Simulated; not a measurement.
# The TiSi2As4 monolayer under a gate

Wanted: Fermi level and gate voltage of the TiSi2As4 monolayer as it is charged.

Main program and level: unnamed code; plane-wave DFT, PBEsol-D3(BJ), built-in PAW.

### Step 1. The starting structure

The cell holds 7 atoms: 4 As, 2 Si and 1 Ti. Cell: a = 3.630 Å, b = 3.630 Å, c = 49.195 Å, α = 90.0°, β = 90.0°, γ = 120.0°. Vacuum lies along c.

### Step 2. Relaxing the slab

The starting cell is a guess, so the in-plane lattice and the atoms are relaxed first, with the slab cut off from its images along the normal.

Contents of input.yaml:

```yaml
crystal:
  lattice:
    - [3.63, 0.0, 0.0]
    - [-1.815, 3.1436722157, 0.0]
    - [0.0, 0.0, 49.1950835233]
  atoms:
    - { symbol: As, position: [0.0, 0.0, 0.4075610521] }
    - { symbol: Si, position: [0.3333333333, 0.6666666667, 0.4230498179] }
    - { symbol: As, position: [0.3333333333, 0.6666666667, 0.4683795509] }
    - { symbol: Ti, position: [0.0, 0.0, 0.5] }
    - { symbol: As, position: [0.3333333333, 0.6666666667, 0.5316204491] }
    - { symbol: Si, position: [0.3333333333, 0.6666666667, 0.5769501821] }
    - { symbol: As, position: [0.0, 0.0, 0.5924389479] }
  periodic: [true, true, false]
kpoints:
  mp_grid: { grid: [12, 12, 1] }
hamiltonian:
  xc: pbesol
  dispersion: d3bj
scf:
  occupations: { method: fermi_dirac, width: 0.05 }
  convergence: { dr2_threshold: 1.0e-09 }
relax:
  f_tol: 0.004
  max_steps: 90
  cell: {}
output:
  write_potential: true
  write_density: true
  volumetric_format: npy
```

Launch:

```
$ dft run input.yaml --threads 4 --pin off --max-ram 12288MiB --backend cpu --events-out ev --progress --plain --runs-dir out
```

Numbers of over 12 decimals in the logs are rounded to 6 here.

Output:

```text
Warning: relax.cell: scf.convergence.dr2_threshold = 1e-9 eV is looser than the 1.91979526068e-10 eV advised for a relaxation that steers and ends on the stress (1e-10 eV for each atom of the cell: 7, times the square of relax.cell.stress_2d_tol = 0.05 N/m over 19.1 Å (the atoms' height at the walk's start and 5 Å past either face), 2.618e-2 GPa, over a crystal's default 0.05). What an SCF threshold leaves in a stress goes as its square root, and in the free energy as the threshold itself, and one threshold admits the most on a small cell: [figures from the program's tests cut] Set scf.convergence.dr2_threshold to 1.91979526068e-10 eV or tighter. [rest of the remark cut]
Engine: dft, aarch64-unknown-linux-gnu
Pseudopotentials: kind: paw
Pseudopotential: As, paw, valence charge 15, recommended cutoff 420 eV (normal), As.paw
Pseudopotential: Si, paw, valence charge 4, recommended cutoff 420 eV (normal), Si.paw
Pseudopotential: Ti, paw, valence charge 12, recommended cutoff 420 eV (normal), Ti.paw
Functional definition: PBEsol
  exchange = pbesol_x
  correlation = pbesol_c
Crystal: 7 atoms, lattice volume = 561.391 Å³
Basis set: ecut = 420 eV, 10833 PW (Γ), exchange–correlation on 50×50×720 points (8 copies of the dense FFT grid, shifted against one another)
Bands: 48, of which v1, the nominal top of the filled ones, is band 40 counted from 1 (39 counted from 0)
Symmetry: 12 space group operations
Space group: P-6m2 (ITA 187), of the structure as read, at distance tolerance 8.2e-5 Å
k-points: 19 of 144 (time reversal used)
Non-local potential: As, projectors of the file, l = 0: 2, l = 1: 2, l = 2: 3, l = 3: 1
Non-local potential: Si, projectors of the file, l = 0: 2, l = 1: 2, l = 2: 2
Non-local potential: Ti, projectors of the file, l = 0: 3, l = 1: 2, l = 2: 3, l = 3: 1
PAW form: soft (Blöchl's): semilocal exchange-correlation on the pseudo side does not see the compensation charge
PAW frozen core: As, regenerated for the run's functional, and the local potential with it (the file was generated under x = pbe(κ = 0.804, μ = 0.219515), c = pbe(β = 0.066725))
PAW frozen core: Si, regenerated for the run's functional, and the local potential with it (the file was generated under x = pbe(κ = 0.804, μ = 0.219515), c = pbe(β = 0.066725))
PAW frozen core: Ti, regenerated for the run's functional, and the local potential with it (the file was generated under x = pbe(κ = 0.804, μ = 0.219515), c = pbe(β = 0.066725))
PAW one-centre angular grid: As, 590 points (default); XC on 64 Gauss nodes
PAW one-centre angular grid: Si, 110 points (default); XC on 64 Gauss nodes
PAW one-centre angular grid: Ti, 590 points (default); XC on 64 Gauss nodes
Initial density: superposition of atomic densities (neutral atoms: chi_scale 0, normalization atom), corrected by the library's trained network
Initial wavefunctions: pseudopotential atomic-orbital guess
Functional: x = pbesol(κ = 0.804, μ = 0.123457), c = pbesol(β = 0.046)
SCF iter   1: F=—  HF=-22971.250864 eV  |F-HF|=—  |Δ(HF+E_count)|=         —  Δρ=3.44e-3  dr2=2.83e-1  ethr=1.77e-3  ⟨swp⟩=13.9  Hψ=5281  notcnv=0  defer=9
preconditioner: auto → LDOS  [metal: Δε(μ)=0.032 eV  Ē_g=7.752 eV  σ=0.050 eV  W_gap=0.16  n_scr=30 (ndim 8)  ℏωp=8.9 eV  f_vac=0.737  D(μ)=1.60/eV (n_scr^D=10)  β→1.0]
SCF iter   2: F=—  HF=-22971.267881 eV  |F-HF|=—  |Δ(HF+E_count)|=   1.70e-2  Δρ=3.41e-3  dr2=7.25e-1  ethr=3.54e-4  ⟨swp⟩=4.8  Hψ=1887  notcnv=0  defer=29  recentre
SCF iter   3: F=—  HF=-22971.217945 eV  |F-HF|=—  |Δ(HF+E_count)|=   4.99e-2  Δρ=1.26e-3  dr2=4.05e-2  ethr=3.54e-4  ⟨swp⟩=4.3  Hψ=1524  notcnv=0  defer=29
SCF iter   4: F=—  HF=-22971.214151 eV  |F-HF|=—  |Δ(HF+E_count)|=   3.79e-3  Δρ=2.53e-4  dr2=1.78e-3  ethr=5.06e-5  ⟨swp⟩=3.2  Hψ=1507  notcnv=0  defer=25
SCF iter   5: F=—  HF=-22971.213704 eV  |F-HF|=—  |Δ(HF+E_count)|=   4.47e-4  Δρ=7.73e-5  dr2=1.27e-4  ethr=2.22e-6  ⟨swp⟩=3.0  Hψ=1433  notcnv=0  defer=25
SCF iter   6: F=—  HF=-22971.213709 eV  |F-HF|=—  |Δ(HF+E_count)|=   4.99e-6  Δρ=2.59e-5  dr2=8.51e-6  ethr=1.58e-7  ⟨swp⟩=3.8  Hψ=2036  notcnv=0  defer=25
SCF iter   7: F=—  HF=-22971.213704 eV  |F-HF|=—  |Δ(HF+E_count)|=   4.31e-6  Δρ=1.26e-5  dr2=2.75e-6  ethr=1.06e-8  ⟨swp⟩=3.4  Hψ=1940  notcnv=0  defer=25
SCF iter   8: F=—  HF=-22971.213721 eV  |F-HF|=—  |Δ(HF+E_count)|=   1.67e-5  Δρ=3.69e-6  dr2=8.74e-8  ethr=3.44e-9  ⟨swp⟩=2.8  Hψ=1362  notcnv=0  defer=25
SCF iter   9: F=—  HF=-22971.213721 eV  |F-HF|=—  |Δ(HF+E_count)|=   1.16e-7  Δρ=1.19e-6  dr2=1.37e-8  ethr=1.09e-10  ⟨swp⟩=3.4  Hψ=2017  notcnv=0  defer=25
SCF iter  10: F=-22971.213721 eV  HF=-22971.213721 eV  |F-HF|=9.29e-9  |Δ(HF+E_count)|=   1.52e-8  Δρ=3.19e-7  dr2=3.79e-10  ethr=1.25e-12  ⟨swp⟩=10.5  Hψ=7340  notcnv=0
SCF 1 converged in 10 iterations: F = -22971.213721 eV  dr2 = 3.79e-10
  greatest PAW one-centre occupation: 0.999 electrons in one spin orbital (limit 2), on the As atom at site 4 (counted from 0), in its partial waves of l = 2
relax step   1: F+E_penalty+E_count = -22971.21372131 eV  Δ(F+E_penalty+E_count) = +0.000e0 eV  max|allowed force component| = 3.031e0 eV/Å  Δτ_max = 0.0000 Å  P = +5.191 N/m  Ω = 561.391 Å³  fix = [c, alpha, beta]  reactions: c +0.000 N/m  (10 SCF iters, accepted)
Crystal: 7 atoms, lattice volume = 554.710 Å³
Basis set: ecut = 420 eV, 10689 PW (Γ), exchange–correlation on 50×50×720 points (8 copies of the dense FFT grid, shifted against one another)
Initial density: handed on by an earlier stage of this run
Initial wavefunctions: those handed on with the density
iter 1 solved again at ethr=5.57e-4 eV; its pass at ethr=3.10e-3 eV (dr2=4.46e-1 eV) is discarded
SCF iter   1: F=—  HF=-22972.477235 eV  |F-HF|=—  |Δ(HF+E_count)|=         —  Δρ=6.94e-3  dr2=4.42e-1  ethr=5.57e-4  ⟨swp⟩=2.7  Hψ=5481  notcnv=0
preconditioner: auto → LDOS  [metal: Δε(μ)=0.058 eV  Ē_g=7.685 eV  σ=0.050 eV  W_gap=0.28  n_scr=30 (ndim 8)  ℏωp=8.9 eV  f_vac=0.728  D(μ)=1.63/eV (n_scr^D=10)  β→1.0]
SCF iter   2: F=—  HF=-22972.464752 eV  |F-HF|=—  |Δ(HF+E_count)|=   1.25e-2  Δρ=4.44e-3  dr2=4.13e-1  ethr=5.53e-4  ⟨swp⟩=5.3  Hψ=1952  notcnv=0  defer=1
SCF iter   3: F=—  HF=-22972.394420 eV  |F-HF|=—  |Δ(HF+E_count)|=   7.03e-2  Δρ=1.44e-3  dr2=8.00e-2  ethr=5.16e-4  ⟨swp⟩=4.1  Hψ=1826  notcnv=0  defer=31
SCF iter   4: F=—  HF=-22972.380160 eV  |F-HF|=—  |Δ(HF+E_count)|=   1.43e-2  Δρ=3.93e-4  dr2=2.04e-3  ethr=1.00e-4  ⟨swp⟩=3.3  Hψ=1577  notcnv=0  defer=31
SCF iter   5: F=—  HF=-22972.379897 eV  |F-HF|=—  |Δ(HF+E_count)|=   2.64e-4  Δρ=1.08e-4  dr2=5.37e-5  ethr=2.54e-6  ⟨swp⟩=3.0  Hψ=1300  notcnv=0  defer=31
[...]
SCF iter   8: F=—  HF=-22972.493275 eV  |F-HF|=—  |Δ(HF+E_count)|=   1.84e-5  Δρ=2.42e-6  dr2=7.69e-8  ethr=1.04e-9  ⟨swp⟩=3.8  Hψ=2019  notcnv=0  defer=29
SCF iter   9: F=—  HF=-22972.493275 eV  |F-HF|=—  |Δ(HF+E_count)|=   5.75e-8  Δρ=5.23e-7  dr2=3.05e-9  ethr=9.61e-11  ⟨swp⟩=3.3  Hψ=1458  notcnv=0  defer=29
SCF iter  10: F=-22972.493275 eV  HF=-22972.493275 eV  |F-HF|=7.64e-10  |Δ(HF+E_count)|=   1.08e-9  Δρ=1.74e-7  dr2=5.05e-10  ethr=1.25e-12  ⟨swp⟩=11.7  Hψ=6431  notcnv=0
SCF 3 converged in 10 iterations: F = -22972.493275 eV  dr2 = 5.05e-10
  greatest PAW one-centre occupation: 0.999 electrons in one spin orbital (limit 2), on the As atom at site 6 (counted from 0), in its partial waves of l = 2
relax step   3: F+E_penalty+E_count = -22972.49327498 eV  Δ(F+E_penalty+E_count) = -1.133e-1 eV  max|allowed force component| = 1.690e-1 eV/Å  Δτ_max = 0.1946 Å  P = +0.311 N/m  Ω = 547.276 Å³  energy of the carried Pulay correction = +5.406e-4 eV  fix = [c, alpha, beta]  reactions: c +0.000 N/m  (10 SCF iters, accepted)
[...]
relax step   4: F+E_penalty+E_count = -22972.49719785 eV  Δ(F+E_penalty+E_count) = -3.923e-3 eV  max|allowed force component| = 4.017e-2 eV/Å  Δτ_max = 0.0235 Å  P = +0.099 N/m  Ω = 550.734 Å³  energy of the carried Pulay correction = +4.069e-4 eV  fix = [c, alpha, beta]  reactions: c +0.000 N/m  (8 SCF iters, accepted)
[...]
relax step   5: F+E_penalty+E_count = -22972.49731174 eV  Δ(F+E_penalty+E_count) = -1.139e-4 eV  max|allowed force component| = 8.970e-3 eV/Å  Δτ_max = 0.0036 Å  P = -0.058 N/m  Ω = 551.704 Å³  energy of the carried Pulay correction = +3.695e-4 eV  fix = [c, alpha, beta]  reactions: c -0.000 N/m  (7 SCF iters, accepted)
[...]
relax step   6: F+E_penalty+E_count = -22972.49734186 eV  Δ(F+E_penalty+E_count) = -3.012e-5 eV  max|allowed force component| = 1.576e-3 eV/Å  Δτ_max = 0.0009 Å  P = -0.007 N/m  Ω = 551.451 Å³  energy of the carried Pulay correction = +3.793e-4 eV  fix = [c, alpha, beta]  reactions: c -0.000 N/m  (6 SCF iters, accepted)
Initial wavefunctions: pseudopotential atomic-orbital guess (no wavefunctions were taken with the density)
iter 1 solved again at ethr=1.09e-6 eV; its pass at ethr=3.10e-3 eV (dr2=8.76e-4 eV) is discarded
SCF iter   1: F=—  HF=-22972.497032 eV  |F-HF|=—  |Δ(HF+E_count)|=         —  Δρ=6.30e-6  dr2=6.12e-8  ethr=1.09e-6  ⟨swp⟩=5.8  Hψ=8170  notcnv=0
eigensolver tolerance schedule: the retry pair's looser diagonalisation over-reported the residual by 14322.83 of it (diagonalisation noise at an unbounded share of the residual, at the tolerance the schedule requests for it); recorded, not acted on — ethr = c·dr2/N_el stays at c = 1.0e-1
SCF iter   2: F=—  HF=-22972.497013 eV  |F-HF|=—  |Δ(HF+E_count)|=   1.90e-5  Δρ=2.43e-6  dr2=7.28e-8  ethr=7.64e-11  ⟨swp⟩=5.4  Hψ=3146  notcnv=0
SCF iter   3: F=—  HF=-22972.497013 eV  |F-HF|=—  |Δ(HF+E_count)|=   5.99e-8  Δρ=1.37e-6  dr2=5.35e-8  ethr=7.64e-11  ⟨swp⟩=2.7  Hψ=1713  notcnv=0
SCF iter   4: F=—  HF=-22972.497012 eV  |F-HF|=—  |Δ(HF+E_count)|=   6.74e-9  Δρ=4.77e-7  dr2=4.00e-9  ethr=6.69e-11  ⟨swp⟩=2.9  Hψ=1355  notcnv=0
SCF iter   5: F=-22972.497012 eV  HF=-22972.497012 eV  |F-HF|=4.58e-10  |Δ(HF+E_count)|=  6.04e-10  Δρ=1.67e-7  dr2=4.26e-10  ethr=1.25e-12  ⟨swp⟩=13.0  Hψ=8121  notcnv=0
SCF 7 converged in 5 iterations: F = -22972.497012 eV  dr2 = 4.26e-10
relax step   7: F+E_penalty+E_count = -22972.49701250 eV  Δ(F+E_penalty+E_count) = +3.294e-4 eV  max|allowed force component| = 1.588e-3 eV/Å  Δτ_max = 0.0000 Å  P = -0.012 N/m  Ω = 551.451 Å³  fix = [c, alpha, beta]  reactions: c -0.000 N/m  stress off target by 1.22e-2 N/m on what of the cell is left free  SCF on the basis re-selected at this cell (its energy is not comparable with the rows above)  (5 SCF iters)
basis re-selected at this cell: Δ(F+E_penalty+E_count) = +3.294e-4 eV, ΔP = -0.006 N/m vs the last step (what re-selecting the basis moved, of the pressure what is left beyond the Pulay correction that the steps carried, after the strain that the cell walked since its last selection, with what the two solves' SCF thresholds leave and, on support functions, any second-order correction that the steps lacked; it is no m [...]
WARN: The output density's exchange-correlation potential varies sharply where the density is thin. Do not read a vacuum level from v_tot or v_xc, or from such a field of the output density. On a cell that repeats whose density bears no net charge and no dipole along the vacuum's axis use v_es (v_loc + v_h of the components); under efield.dipole_correction with no amplitude use v_es + v_field, which holds any externa [...]
SCF converged after 5 iterations
Free energy (F): -22972.497012 eV
Harris-Foulkes:  -22972.497012 eV  (|F-HF|=4.58e-10)
Internal energy: -22972.484098 eV  (E = F + TS)
E sigma→0 (E₀):  -22972.490555 eV
Entropy (-TS):   -0.012914 eV (-1.845 meV/atom)
Fermi energy:    -5.096584 eV
--- Per-component energies (eV) ---
  E_band       = -2279.380197
  E_kinetic    = 771.007342
  E_local      = -442123.170730  (includes V_loc(G=0)·N_el)
  E_nonlocal   = -2612.173275
  E_hartree    = 220735.486716
  E_xc         = -523.212485
  E_vxc        = -535.242287  (∫ρ·V_xc dr)
  E_paw        = -9192.145151  (= ΣΔE_a)
  E_vpaw       = 749.218964  (= ΣTr[D̂ρ^β])
  E_aug_tail   = 0.000173  (compensation charges beyond the density's cutoff)
  E_ewald      = 209969.797609
  E_disp       = -2.142518  (pairwise vdW)
  E_core_change = 4.068220  (= ΣΔE_core)
  E_smearing   = -0.012914  (= −TS)
  E_closure    = 0.000000  (closes the sum)
  Σ components = -22972.497012   (vs F -22972.497012, Δ=0.00e0)
--- Forces (eV/Å), atoms counted from 1 ---
  atom   1  As     0.00000000    -0.00000000    -0.00095610
  atom   2  Si    -0.00000000    -0.00000000    -0.00048029
  atom   3  As    -0.00000000    -0.00000000     0.00158839
  atom   4  Ti     0.00000000    -0.00000000     0.00000000
  atom   5  As    -0.00000000    -0.00000000    -0.00158839
  atom   6  Si     0.00000000    -0.00000000     0.00048029
  atom   7  As     0.00000000    -0.00000000     0.00095610
  max |Σ_I F_I| component: 1.65e-16 eV/Å
--- 2D stress c σ (N/m, compression-positive) ---
       -0.012223       0.000000       0.000000
        0.000000      -0.012223       0.000000
        0.000000       0.000000       0.000000
  P = ½ c Tr σ = -0.0122 N/m
--- Band table (eV; the first three rows and the last of 19) ---
  k-point 0: bands = [... 36 lower, -5.5660, -5.5660, -4.9580, -4.9580, -4.4274, -2.4671, -2.4271, -2.2123, ... 4 higher]
  k-point 1: bands = [... 36 lower, -5.9061, -5.7273, -5.1323, -5.0717, -4.3987, -2.5357, -2.4474, -2.0512, ... 4 higher]
  k-point 2: bands = [... 36 lower, -6.1305, -5.8785, -5.6314, -5.3493, -4.4967, -2.9265, -2.9169, -2.1200, ... 4 higher]
  k-point 18: bands = [... 36 lower, -7.6813, -7.6495, -6.5182, -5.8405, -4.1918, -3.5041, -3.4450, -3.2456, ... 4 higher]
  the weakly bound empty levels are not read free of the cell's end (no_gap_told)
--- Relaxed structure (6 steps of the walk, 6 accepted, 1 SCFs on fresh bases) ---
  F+E_penalty+E_count = -22972.49701250 eV   max|allowed force component| = 1.588e-3 eV/Å   (the final SCF, on the basis selected at the relaxed cell)
  cell:  # Å, volume = 551.4511 Å³
    - [3.597720, 0, 0.0]
    - [-1.798860, 3.115717, 0.0]
    - [0.0, 0.0, 49.1950835233]
  atoms:
    - { symbol: As, position: [1.0573552618554993e-17, -5.135725556199064e-17, 0.400134] }
    - { symbol: Si, position: [0.333333, 0.666667, 0.422617] }
    - { symbol: As, position: [0.333333, 0.666667, 0.469867] }
    - { symbol: Ti, position: [1.0573552618555006e-17, -5.135725556199063e-17, 0.5] }
    - { symbol: As, position: [0.333333, 0.666667, 0.530133] }
    - { symbol: Si, position: [0.333333, 0.666667, 0.577383] }
    - { symbol: As, position: [1.0573552618554993e-17, -5.135725556199064e-17, 0.599866] }
```

Wall time 2 min (4 threads of Arm Neoverse V1, shared host); peak memory 1.2 GiB.

The steps of the relaxation:

```tsv
step	energy less that of the first step (eV)	largest force component (eV/Å)	volume (Å³)
1	0.0000	3.0308	561.39
2	-1.1662	0.7771	554.71
3	-1.2796	0.1690	547.28
4	-1.2835	0.0402	550.73
5	-1.2836	0.0090	551.70
6	-1.2836	0.0016	551.45
7*	-1.2833	0.0016	551.45
```

Relaxation steps marked * repeat the geometry before them on a plane-wave basis chosen anew for their cell, so energy and pressure can jump there.

Forces are held to the 12 operations that the run works with; a distortion that breaks them can't arise in this run.

```tsv
cell as run	before	after	change
a (Å)	3.630	3.598	-0.9 %
b (Å)	3.630	3.598	-0.9 %
```

The atoms that moved most (Å, along periodic axes as changes of fractional coordinates times the final cell, across vacuum about the mean position):

```tsv
atom	dx	dy	dz	length
As7	0.000	0.000	0.365	0.365
As1	0.000	0.000	-0.365	0.365
As3	0.000	0.000	0.073	0.073
As5	0.000	0.000	-0.073	0.073
Si6	0.000	0.000	0.021	0.021
Si2	0.000	0.000	-0.021	0.021
```

Final coordinates:

```cif
data_structure
_symmetry_space_group_name_H-M 'P 1'
_symmetry_Int_Tables_number 1
_cell_length_a 3.5977
_cell_length_b 3.5977
_cell_length_c 49.1951
_cell_angle_alpha 90.000
_cell_angle_beta 90.000
_cell_angle_gamma 120.000
_cell_volume 551.45
loop_
_atom_site_label
_atom_site_type_symbol
_atom_site_fract_x
_atom_site_fract_y
_atom_site_fract_z
_atom_site_occupancy
As1 As 0.00000 0.00000 0.40013 1
Si2 Si 0.33333 0.66667 0.42262 1
As3 As 0.33333 0.66667 0.46987 1
Ti4 Ti 0.00000 0.00000 0.50000 1
As5 As 0.33333 0.66667 0.53013 1
Si6 Si 0.33333 0.66667 0.57738 1
As7 As 0.00000 0.00000 0.59987 1
```

Numbers from this step:

| Quantity | Value |
| --- | --- |
| energy at zero smearing | -22972.4906 eV |

The lattice constant a goes from 3.630 to 3.598 Å.

[end of part 1 of 3]

[Logs are printed without paths, hosts, clocks, repeated set-up lines and the standing remarks that a program may print on its own settings, such as how far it seeks lower states.]

[Hosts, paths, dates, database ids (printed as entryN), source tags and the programs' standing remarks are cut or masked in the printed files.]

[Maps of the electrostatic potential energy from the program leave out the sawtooth potential of an applied field or a dipole correction, so their vacuum need not be flat; planar profiles and work functions include it.]
